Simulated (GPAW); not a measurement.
# Calculated records

```
! title: STM contrast on Ga2S2 monolayer
! method: GPAW, PAW setups; slab in vacuum (and 1 further level or step)
! program: GPAW 26.7.0
! settings of one run: mode pw, cutoff 400 eV, PBE, k mesh (9, 9), fermi-dirac smearing, smearing width 0.05 eV, nbands 200, dipole on, probe 6.8 Å, height 4 Å, vac 9 Å, STM (-1, 1) V
! cost: 3 runs, 5.8 min in all on 1 thread of Arm Neoverse V2, shared host (the runs of this entry)
! notes: The layer’s cell and atoms come from the relaxation; spin-orbit coupling and temperature are left out.
! work function, upper and lower face (Fermi level placed in the gap by the smearing): 5.134 and 5.127 eV
! ionisation energy from the upper face (highest filled level on the mesh): 6.28 eV
! electron affinity from the upper face (lowest empty Kohn-Sham level on the mesh): 3.94 eV
! dipole along the normal: -7.9e-4 e Å, near the numerical noise
CELL_PARAMETERS angstrom
3.64336 0.00000 0.00000
-1.82168 3.15524 0.00000
0.00000 0.00000 22.66980
ATOMIC_POSITIONS crystal
S 0.33333 0.66667 0.39700
Ga 0.00000 0.00000 0.44530
Ga 0.00000 0.00000 0.55470
S 0.33333 0.66667 0.60299
```

[Logs are printed without paths, hosts, clocks, repeated set-up lines and the standing remarks that a program may print on its own settings, such as how far it seeks lower states.]

[Hosts, paths, dates, database ids (printed as entryN), source tags and the programs' standing remarks are cut or masked in the printed files.]
